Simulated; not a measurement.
**What other settings do to the phonons of In2S (model cell, started as cuprite)**

Wanted: the effect of changed and faulty phonon settings on In2S (model cell, started as cuprite).

Method: DFT PBEsol, scalar-relativistic, plane waves, PAW.

This is a report of a sequence of runs, with most program output left out.

The structure was built from a prototype and need not be the compound's stable phase.

### Step 1. Set-up

Symmetry: Pn-3m, No. 224, cubic system. Conventional cell: a = 6.290 Å, b = 6.290 Å, c = 6.290 Å, α = 90.00°, β = 90.00°, γ = 90.00°. Nearest to S lie 4 In at 2.72 Å. In has 2 S at 2.72 Å nearest. Farther neighbours and most contacts between anions are not listed.

### Step 2. Linear response at the zone centre

The cell comes from relaxations at this level that are not shown. The zone centre comes first: it holds the modes that light can see, as far as symmetry allows. No field response is asked, since the mesh shows no gap.

input.yaml reads:

```yaml
crystal:
  lattice:
    - [6.2898146533, 0.0, 0.0]
    - [0.0, 6.2898146533, 0.0]
    - [0.0, 0.0, 6.2898146533]
  atoms:
    - { symbol: S, position: [0.0, 0.0, 0.0] }
    - { symbol: S, position: [0.5, 0.5, 0.5] }
    - { symbol: In, position: [0.25, 0.25, 0.25] }
    - { symbol: In, position: [0.75, 0.75, 0.25] }
    - { symbol: In, position: [0.75, 0.25, 0.75] }
    - { symbol: In, position: [0.25, 0.75, 0.75] }
kpoints:
  mp_grid: { grid: [6, 6, 6] }
hamiltonian:
  xc: pbesol
scf:
  occupations: { method: methfessel_paxton, width: 0.2 }
output:
  eigenvalues: true
phonons:
  method: dfpt
```

Launch:

```sh
> dft run input.yaml --threads 8 --pin off --max-ram 14336MiB --backend cpu --events-out ev --progress --plain --runs-dir out
```

Wall time 34 s (8 threads of Arm Neoverse V2, shared host); peak memory 2.7 GiB.

This step gave:

- volume per atom: 41.47 Å³
- gap on the k-mesh: 0 eV
- sum-rule residual before enforcement: 1.33e-5 eV/Å²
- point group: m-3m
- highest optical mode at the zone centre (no LO-TO term): 128.0 cm⁻¹
- lowest optical zone-centre mode: -220.1 cm⁻¹

Patterns of degenerate modes are one choice out of their space. The modes at Γ (shares of kinetic energy by element, %) (negative means imaginary):

```
mode  frequency (cm⁻¹)  symmetry  S %  In %
   1            -220.1       T2g  100     0
   2            -220.1       T2g  100     0
   3            -220.1       T2g  100     0
   4            -189.9       T1u   87    13
   5            -189.9       T1u   87    13
   6            -189.9       T1u   87    13
   7             -89.2       T2u    0   100
   8             -89.2       T2u    0   100
   9             -89.2       T2u    0   100
  10             -84.8        Eu    0   100
  11             -84.8        Eu    0   100
  12               0.0  acoustic   12    88
  13               0.0  acoustic   12    88
  14               0.0  acoustic   12    88
  15              47.9       T1u    1    99
  16              47.9       T1u    1    99
  17              47.9       T1u    1    99
  18             128.0       A2u    0   100
```

Displacements in mode 2 (-220.1 cm⁻¹), the largest set to 1:
```
S1   0.00  1.00 -0.53
S2   0.00 -1.00  0.53
In3  0.00  0.00  0.00
In4  0.00  0.00  0.00
In5  0.00  0.00  0.00
In6  0.00  0.00  0.00
```

Displacements in mode 6 (-189.9 cm⁻¹), the largest set to 1:
```
S1  -0.17  1.00 -0.79
S2  -0.17  1.00 -0.79
In3  0.03 -0.17  0.13
In4  0.08 -0.12  0.09
In5 -0.03 -0.11  0.08
In6  0.02 -0.16  0.15
```

Before it was imposed, the acoustic sum rule was missed by 1.3e-5 eV/Å². Small misses are needed for a sound result but don't prove that mesh and cutoff are converged. The lowest optical mode is imaginary, 220.1i cm⁻¹, so the energy falls along it.

### Step 3. Response at finite wavevector

Stability and thermal properties need the whole zone. Linear response on a 2×2×2 q mesh gives force constants as far as a supercell of that size would.

input.yaml: that of step 2 with these lines changed.

```diff
@@ -22 +22,8 @@
   method: dfpt
+  qmesh: [2, 2, 2]
+  temperatures: { t_max: 1000, t_step: 50 }
+  qpath:
+    path:
+      - [[0.0, 0.0, 0.0], [0.0, 0.5, 0.0], [0.5, 0.5, 0.0], [0.0, 0.0, 0.0], [0.5, 0.5, 0.5], [0.0, 0.5, 0.0]]
+      - [[0.5, 0.5, 0.5], [0.5, 0.5, 0.0]]
+    npoints: 10
```

The job ended after 2.6 min (8 threads; peak memory 3.1 GiB).

Numbers from this step:

```
sum-rule residual before enforcement                    : 3.61e-5 eV/Å²
lowest frequency on the path                            : -235.2 cm⁻¹
highest frequency on the path or at a solved wavevector : 136.7 cm⁻¹
lowest mode on the q mesh (acoustic modes at Γ apart)   : -228.9 cm⁻¹
```

Frequencies (cm⁻¹) solved at each irreducible wavevector; negative means imaginary. Frequencies by wavevector, by row:

```
q in reciprocal lattice units  star  mode 1  mode 2  mode 3  mode 4  mode 16  mode 17  mode 18
                        0 0 0     1  -220.1  -220.1  -220.1  -189.9     47.9     47.9      128
                     0 0 -0.5     3  -228.9  -228.9  -182.5  -182.5     53.7     88.6     88.6
                  0 -0.5 -0.5     3  -225.8  -225.8  -187.4  -187.4     50.4     92.6     92.6
               -0.5 -0.5 -0.5     1  -215.7  -215.7  -215.7  -157.6     57.5     57.5    136.7
```

Symmetry leaves 4 wavevectors to solve. The lowest mode among them, the acoustic zeros apart, lies at q = (0, 0, -0.5) and is imaginary, 228.9i cm⁻¹, so the energy falls along it. Between them the interpolated path dips to 235i cm⁻¹.

### Step 4. Test: a smaller cell

The change under test: a smaller cell. A smaller cell should stiffen most modes. Against the base run the input also has a cap on SCF iterations.

input.yaml: that of step 3 with these lines changed.

```diff
@@ -2,5 +2,5 @@
   lattice:
-    - [6.2898146533, 0.0, 0.0]
-    - [0.0, 6.2898146533, 0.0]
-    - [0.0, 0.0, 6.2898146533]
+    - [5.9753239206, 0.0, 0.0]
+    - [0.0, 5.9753239206, 0.0]
+    - [0.0, 0.0, 5.9753239206]
   atoms:
@@ -18,2 +18,3 @@
   occupations: { method: methfessel_paxton, width: 0.2 }
+  max_iter: 90
 output:
```

Run time: 2.2 min. Hardware: 8 threads; peak memory 2.7 GiB.

The run finished. A setting was moved off its sound value on purpose, so it serves as a test and not as the result.

The fault put into the input: a cell 5 % too short on each side.

### Step 5. Test: Fermi-Dirac smearing 0.025 eV

The change under test: Fermi-Dirac smearing 0.025 eV. Smearing changes how the states near the Fermi level or the gap screen a displacement.

input.yaml: that of step 4 with these lines changed.

```diff
@@ -2,5 +2,5 @@
   lattice:
-    - [5.9753239206, 0.0, 0.0]
-    - [0.0, 5.9753239206, 0.0]
-    - [0.0, 0.0, 5.9753239206]
+    - [6.2898146533, 0.0, 0.0]
+    - [0.0, 6.2898146533, 0.0]
+    - [0.0, 0.0, 6.2898146533]
   atoms:
@@ -17,4 +17,3 @@
 scf:
-  occupations: { method: methfessel_paxton, width: 0.2 }
-  max_iter: 90
+  occupations: { method: fermi_dirac, width: 0.025 }
 output:
```

Run time: 2.2 min. Hardware: 8 threads; peak memory 3.1 GiB.

The run was cut off at the time limit after its SCF cycle had converged; no result of it is taken.

The program's message: “Warning: render”

### Step 6. What came out

| Item | Value |
| --- | --- |
| highest optical mode at the zone centre (no LO-TO term), base | 128 cm⁻¹ |
| lowest optical zone-centre mode, base | -220 cm⁻¹ |

With a smaller cell the modes on the same q mesh, paired by rank, move by up to 114.9 cm⁻¹, and the result is not to be trusted. With Fermi-Dirac smearing 0.025 eV the run was stopped at its time limit after 133 s, which says nothing on the setting. The base run itself has imaginary modes: it ran to its end, but the structure is not a minimum. With no gap, or one that is small against the smearing, the frequencies hang on the k mesh and the smearing, most of all near Kohn anomalies. The starting cell was built on a prototype and not taken from a measurement, so the phase need not exist. These are harmonic frequencies at zero temperature: anharmonic shifts, linewidths and thermal expansion are left out.

[Logs are printed without paths, hosts, clocks, repeated set-up lines and the standing remarks that a program may print on its own settings, such as how far it seeks lower states.]

[Hosts, paths, dates, database ids (printed as entryN), source tags and the programs' standing remarks are cut or masked in the printed files.]
